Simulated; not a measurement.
# SiS2 (1T monolayer): G0W0 under other settings

Aim: change settings of a G0W0 run on SiS2 (1T monolayer) and see what moves.

Main program and level: unnamed code; G0W0 on PBE, plane waves, PAW; PAW set soft_1.

**1. Set-up**

The cell holds 3 atoms: 1 Si and 2 S. Cell: a = 3.301 Å, b = 3.301 Å, c = 28.500 Å, α = 90.0°, β = 90.0°, γ = 120.0°. Vacuum lies along c.

The structure was relaxed with PBE. The runs that relaxed it are not among those shown. The Coulomb interaction is cut off across the vacuum.

**2. The base run: 6×6×1 mesh, 242 empty bands, screening to 54 eV, PAW set soft_1 files**

Now the one-shot GW correction: screening in the RPA, then the self-energy of the levels asked for. This step takes PAW set soft_1 files.

File input.yaml:

```yaml
crystal:
  lattice:
    - [3.3007335423, 0.0, 0.0]
    - [-1.6503667711, 2.8585190987, 0.0]
    - [0.0, 0.0, 28.5]
  atoms:
    - { symbol: Si, position: [0.0, 0.0, 0.5] }
    - { symbol: S, position: [0.3333333333, 0.6666666667, 0.5464422457] }
    - { symbol: S, position: [0.6666666667, 0.3333333333, 0.4535577543] }
  periodic: [true, true, false]
kpoints:
  mp_grid: { grid: [6, 6, 1] }
hamiltonian:
  xc: pbe
  pseudopotentials: { kind: paw, paw: { folder: soft_1 } }
scf:
  occupations: { method: fixed }
gw:
  n_empty_bands: 242
  ecut_chi: 54.0
  qp_bands: [v2, c2]
  qp_kpoints: band_edges
  screening: { model: contour_deformation }
```

The run is started by

```
$ dft run input.yaml --threads 4 --pin off --max-ram 17510MiB --backend cpu --events-out ev --progress --plain --runs-dir out
```

Numbers of over 12 decimals in the logs are rounded to 6 here.

Log:

```text
Engine: dft, aarch64-unknown-linux-gnu
Pseudopotentials: kind: paw
Pseudopotential: Si, paw, valence charge 4, recommended cutoff 420 eV (normal), soft_1/Si.paw
Pseudopotential: S, paw, valence charge 6, recommended cutoff 420 eV (normal), soft_1/S.paw
Functional definition: PBE
  parameter kappa = 0.804
  parameter beta = 0.066725
  exchange = pbe_x(kappa = kappa, mu = beta*pi^2/3)
  correlation = pbe_c(beta = beta)
Crystal: 3 atoms, lattice volume = 268.903 Å³
Basis set: ecut = 420 eV, 5363 PW (Γ)
Bands: 12, of which v1, the nominal top of the filled ones, is band 8 counted from 1 (7 counted from 0)
Symmetry: 12 space group operations
Space group: P-3m1 (ITA 164), of the structure as read, at distance tolerance 6.5e-5 Å
k-points: 7 of 36
Non-local potential: Si, projectors of the file, l = 0: 2, l = 1: 2, l = 2: 1
Non-local potential: S, projectors of the file, l = 0: 2, l = 1: 2, l = 2: 1
PAW form: soft (Blöchl's): semilocal exchange-correlation on the pseudo side does not see the compensation charge
PAW one-centre angular grid: Si, 110 points (default); XC on 64 Gauss nodes
PAW one-centre angular grid: S, 110 points (default); XC on 64 Gauss nodes
Initial density: superposition of atomic densities (neutral atoms: chi_scale 0, normalization atom)
Initial wavefunctions: pseudopotential atomic-orbital guess
Functional: x = pbe(κ = 0.804, μ = 0.219515), c = pbe(β = 0.066725)
SCF iter   1: F=—  HF=-2441.861221 eV  |F-HF|=—  |Δ(HF+E_count)|=         —  Δρ=1.96e-2  dr2=1.02e0  ethr=3.10e-3  ⟨swp⟩=9.4  Hψ=748  notcnv=0  defer=12
preconditioner: auto → none  [insulator: Δε(μ)=1.757 eV  Ē_g=11.121 eV  n_scr=14 (ndim 8)  ℏωp=9.1 eV  f_vac=0.754  ε∞_Penn≈1.7]
SCF iter   2: F=—  HF=-2441.592574 eV  |F-HF|=—  |Δ(HF+E_count)|=   2.69e-1  Δρ=8.12e-3  dr2=9.58e-2  ethr=3.10e-3  ⟨swp⟩=3.3  Hψ=240  notcnv=0  defer=12
SCF iter   3: F=—  HF=-2441.584944 eV  |F-HF|=—  |Δ(HF+E_count)|=   7.63e-3  Δρ=2.84e-3  dr2=1.43e-2  ethr=5.99e-4  ⟨swp⟩=3.1  Hψ=160  notcnv=0  defer=13
SCF iter   4: F=—  HF=-2441.586422 eV  |F-HF|=—  |Δ(HF+E_count)|=   1.48e-3  Δρ=7.47e-4  dr2=6.41e-3  ethr=8.91e-5  ⟨swp⟩=4.6  Hψ=214  notcnv=0  defer=13
SCF iter   5: F=—  HF=-2441.584917 eV  |F-HF|=—  |Δ(HF+E_count)|=   1.50e-3  Δρ=2.50e-4  dr2=1.85e-4  ethr=4.01e-5  ⟨swp⟩=3.3  Hψ=155  notcnv=0  defer=13
SCF iter   6: F=—  HF=-2441.584975 eV  |F-HF|=—  |Δ(HF+E_count)|=   5.81e-5  Δρ=2.17e-4  dr2=3.17e-4  ethr=1.16e-6  ⟨swp⟩=4.1  Hψ=243  notcnv=0  defer=13
SCF iter   7: F=—  HF=-2441.584898 eV  |F-HF|=—  |Δ(HF+E_count)|=   7.76e-5  Δρ=4.57e-5  dr2=1.38e-5  ethr=1.16e-6  ⟨swp⟩=3.0  Hψ=165  notcnv=0  defer=14
SCF iter   8: F=-2441.584895 eV  HF=-2441.584895 eV  |F-HF|=7.48e-9  |Δ(HF+E_count)|=   2.62e-6  Δρ=4.03e-6  dr2=3.52e-8  ethr=6.25e-10  ⟨swp⟩=15.3  Hψ=996  notcnv=0
[...]
E_vxc        = -214.717142  (∫ρ·V_xc dr)
  E_paw        = -1728.480620  (= ΣΔE_a)
  E_vpaw       = -20.920397  (= ΣTr[D̂ρ^β])
  E_aug_tail   = 0.000032  (compensation charges beyond the density's cutoff)
  E_ewald      = 6381.458220
  E_smearing   = -0.000000  (= −TS)
  E_closure    = 0.000000  (closes the sum)
  Σ components = -2441.584895   (vs F -2441.584895, Δ=0.00e0)
--- Band table (eV; the first three rows and the last of 7) ---
  k-point 0: bands = [... 4 lower, -6.9064, -6.9064, -6.8503, -6.8503, -2.6396, -1.9373, -1.2752, -1.2752]
  k-point 1: bands = [... 4 lower, -8.0677, -7.9899, -7.4175, -6.4809, -2.8127, -1.0315 (-1.0315°), -0.5327, -0.2580]
  k-point 2: bands = [... 4 lower, -9.3248, -9.0596, -7.2941, -6.8428, -4.3638, -1.1407, -0.7461, 0.4027]
  k-point 6: bands = [... 4 lower, -11.2483, -10.7701, -7.4930, -7.4930, -3.3119, 0.0808, 0.0808, 1.3743]
  ° read free of the cell's end (the report's vacuum.weakly_bound_levels)
--- G₀W₀: contour deformation, 6 samples at zero and on the imaginary axis and 2 off it, 36 q-points, 242 empty bands' worth ---
  eigenvalues of the whole cell's RPA ε∞ on this k-mesh (on a slab, of 1 + 4πα/V) = 1.1542, 2.4749, 2.4749; static W/v taken at q = 0 is 0.587492
  bands read: the sum over 250 bands ends inside a degenerate multiplet in 1 slot, whose members it reads at an even weight; the widest, k=6: bands 250 to 251 (counted from 1) at 1/2 each
  gw.qp_kpoints: band_edges: 6 of 7 stored k-points solved, in 1 pass; an edge of the gap read off the rows below is read off those points alone
    valence top: of the k-points left out ik 5 came nearest to being solved in a further pass, in band 8 (counted from 1, as in the quasiparticle table): it holds the edge there only if its correction is more favourable than any solved in that band by at least 0.616 eV; those differ by 0.183 eV
    conduction bottom: of the k-points left out ik 5 came nearest to being solved in a further pass, in band 9 (counted from 1, as in the quasiparticle table): it holds the edge there only if its correction is more favourable than any solved in that band by at least 1.513 eV; those differ by 0.191 eV
    ik  band        ε_KS         Σx   Σc(E_QP)       V_xc       Z   E_QP_lin       E_QP  E_QP is
     0     7     -6.8503   -18.3712     2.0359   -15.8429  0.7643    -7.3467    -7.3428  root
     0     8     -6.8503   -18.3712     2.0359   -15.8429  0.7643    -7.3467    -7.3428  root
     0     9     -2.6396    -9.9668    -3.6650   -14.6772  0.7873    -1.5767    -1.5942  root
     0    10     -1.9373    -8.5530    -3.9741   -13.5476  0.7852    -0.8995    -0.9168  root
     1     7     -7.4175   -17.5568     2.5120   -14.3341  0.7510    -8.1398    -8.1281  root
     1     8     -6.4809   -18.3443     1.8996   -16.0019  0.7641    -6.9267    -6.9236  root
     1     9     -2.8127    -9.5221    -3.7020   -14.3018  0.7702    -1.7127    -1.7351  root
     1    10     -1.0315    -7.1658    -3.5913   -11.6392  0.7978    -0.1371    -0.1494  root
[...]
6     7     -7.4930   -17.8392     2.4058   -14.8076  0.7473    -8.1276    -8.1186  root
     6     8     -7.4930   -17.8392     2.4058   -14.8076  0.7473    -8.1276    -8.1186  root
     6     9     -3.3119    -9.3771    -3.4494   -13.8589  0.7709    -2.2580    -2.2796  root
     6    10      0.0808    -7.0796    -4.0905   -12.1758  0.7787     1.1104     1.0864  root
[key lines of the parts left out:]
SCF converged after 8 iterations
Free energy (F): -2441.584895 eV
Fermi energy:    -6.480871 eV
```

Elapsed: 34 s, on 4 threads of Arm Neoverse V1, shared host; peak memory 1.2 GiB; 2.1 min of CPU time.

Numbers from this step:

| Item | Value |
| --- | --- |
| bands summed | 250 |
| plane waves in the screening matrix | 197 |
| q-points in the mesh | 36 |
| G0W0 gap on the mesh | 2.766 eV |
| k of the valence top | 0, 0.1667, 0 |
| k of the conduction bottom | 0, -0.5, 0 |
| starting gap on the mesh | 1.406 eV |
| Z at the valence top | 0.7641 |
| Z at the conduction bottom | 0.7840 |
| least direct G0W0 gap on the computed points | 3.405 eV |

The gap on the mesh goes from 1.41 eV to 2.77 eV, a correction of +1.36 eV. Between the two edge states, bare exchange in place of the xc potential would open the gap by 6.35 eV, and correlation takes back 4.99 eV.

**3. Variant: frequency model**

Edit input.yaml of step 2 so:

```diff
@@ -22,2 +22,2 @@
   qp_kpoints: band_edges
-  screening: { model: contour_deformation }
+  screening: { model: godby_needs }
```

Log:

```text
[...]
Crystal: 3 atoms, lattice volume = 268.903 Å³
Basis set: ecut = 420 eV, 5363 PW (Γ)
Bands: 12, of which v1, the nominal top of the filled ones, is band 8 counted from 1 (7 counted from 0)
[... 1 set-up line as in the run before ...]
[...]
k-points: 7 of 36
[...]
SCF iter   1: F=—  HF=-2441.861221 eV  |F-HF|=—  |Δ(HF+E_count)|=         —  Δρ=1.96e-2  dr2=1.02e0  ethr=3.10e-3  ⟨swp⟩=9.4  Hψ=748  notcnv=0  defer=12
[...]
SCF iter   8: F=-2441.584895 eV  HF=-2441.584895 eV  |F-HF|=7.48e-9  |Δ(HF+E_count)|=   2.62e-6  Δρ=4.03e-6  dr2=3.52e-8  ethr=6.25e-10  ⟨swp⟩=15.3  Hψ=996  notcnv=0
SCF 1 converged in 8 iterations: F = -2441.584895 eV  dr2 = 3.52e-8
[...]
NSCF: frozen V_eff on 7 k-points
G₀W₀ screening: q 1/7
[... further progress lines ...]
SCF converged after 8 iterations
Free energy (F): -2441.584895 eV
[...]
Internal energy: -2441.584895 eV  (E = F + TS)
E sigma→0 (E₀):  -2441.584895 eV
Fermi energy:    -6.480871 eV
[...]
--- Band table (eV; the first three rows and the last of 7) ---
  k-point 0: bands = [... 4 lower, -6.9064, -6.9064, -6.8503, -6.8503, -2.6396, -1.9373, -1.2752, -1.2752]
  k-point 1: bands = [... 4 lower, -8.0677, -7.9899, -7.4175, -6.4809, -2.8127, -1.0315 (-1.0315°), -0.5327, -0.2580]
  k-point 2: bands = [... 4 lower, -9.3248, -9.0596, -7.2941, -6.8428, -4.3638, -1.1407, -0.7461, 0.4027]
  k-point 6: bands = [... 4 lower, -11.2483, -10.7701, -7.4930, -7.4930, -3.3119, 0.0808, 0.0808, 1.3743]
  ° read free of the cell's end (the report's vacuum.weakly_bound_levels)
--- G₀W₀: ω_p = 22.5180 eV, 36 q-points, 242 empty bands' worth ---
[...]
GN-PPA: 480232/2105875 pairs with Re ω̃² < 0 across q-mesh
[...]
0     7     -6.8503   -18.3712     2.0390   -15.8429  0.7815    -7.3416    -7.3397  root
     0     8     -6.8503   -18.3712     2.0390   -15.8429  0.7815    -7.3416    -7.3397  root
     0     9     -2.6396    -9.9668    -3.6399   -14.6772  0.8004    -1.5636    -1.5691  root
     0    10     -1.9373    -8.5530    -3.9561   -13.5476  0.8005    -0.8900    -0.8988  root
     1     7     -7.4175   -17.5568     2.4862   -14.3341  0.7766    -8.1599    -8.1540  root
     1     8     -6.4809   -18.3443     1.9058   -16.0019  0.7811    -6.9190    -6.9175  root
     1     9     -2.8127    -9.5221    -3.6592   -14.3018  0.7898    -1.6823    -1.6923  root
     1    10     -1.0315    -7.1658    -3.5694   -11.6392  0.8157    -0.1215    -0.1276  root
[...]
6     7     -7.4930   -17.8392     2.3823   -14.8076  0.7740    -8.1468    -8.1422  root
     6     8     -7.4930   -17.8392     2.3823   -14.8076  0.7740    -8.1468    -8.1422  root
     6     9     -3.3119    -9.3771    -3.4090   -13.8589  0.7903    -2.2293    -2.2391  root
     6    10      0.0808    -7.0796    -4.0517   -12.1758  0.7929     1.1344     1.1253  root
```

Elapsed: 36 s, on 4 threads; peak memory 1.2 GiB; 2.3 min of CPU time.

The G0W0 gap on the mesh is 2.772 eV.

Against the base:

```
        setting                 base       variant
frequency model  contour deformation  plasmon pole
```

```
                                    quantity  variant   base
                    starting gap on the mesh    1.406  1.406
                        G0W0 gap on the mesh    2.772  2.766
least direct G0W0 gap on the computed points    3.422  3.405
                        Z at the valence top    0.781  0.764
                  Z at the conduction bottom    0.798  0.784
```

**4. Results**

```json
{
 "base": "2.77 eV, 34 s",
 "frequency model": "2.77 eV, 36 s"
}
```

In words: Frequency model: the gap moves by +0.01 eV. All runs here use a coarse mesh and modest cutoffs; they test settings and are not final values. The mesh in the plane is coarse for a sheet; gap and any exciton binding can still move on denser ones.

[Paths, hosts, dates, memory and timing lines, banners, echoed tables and standing remarks are left out of the program output.]

[Logs are printed without paths, hosts, clocks, repeated set-up lines and the standing remarks that a program may print on its own settings, such as how far it seeks lower states.]

[Runs of the session that timed out or met a known fault of the program may be left out.]

[Cells called generated may have been cut or substituted from an entry of the Crystallography Open Database or the Materials Project.]

[Hosts, paths, dates, database ids (printed as entryN), source tags and the programs' standing remarks are cut or masked in the printed files.]
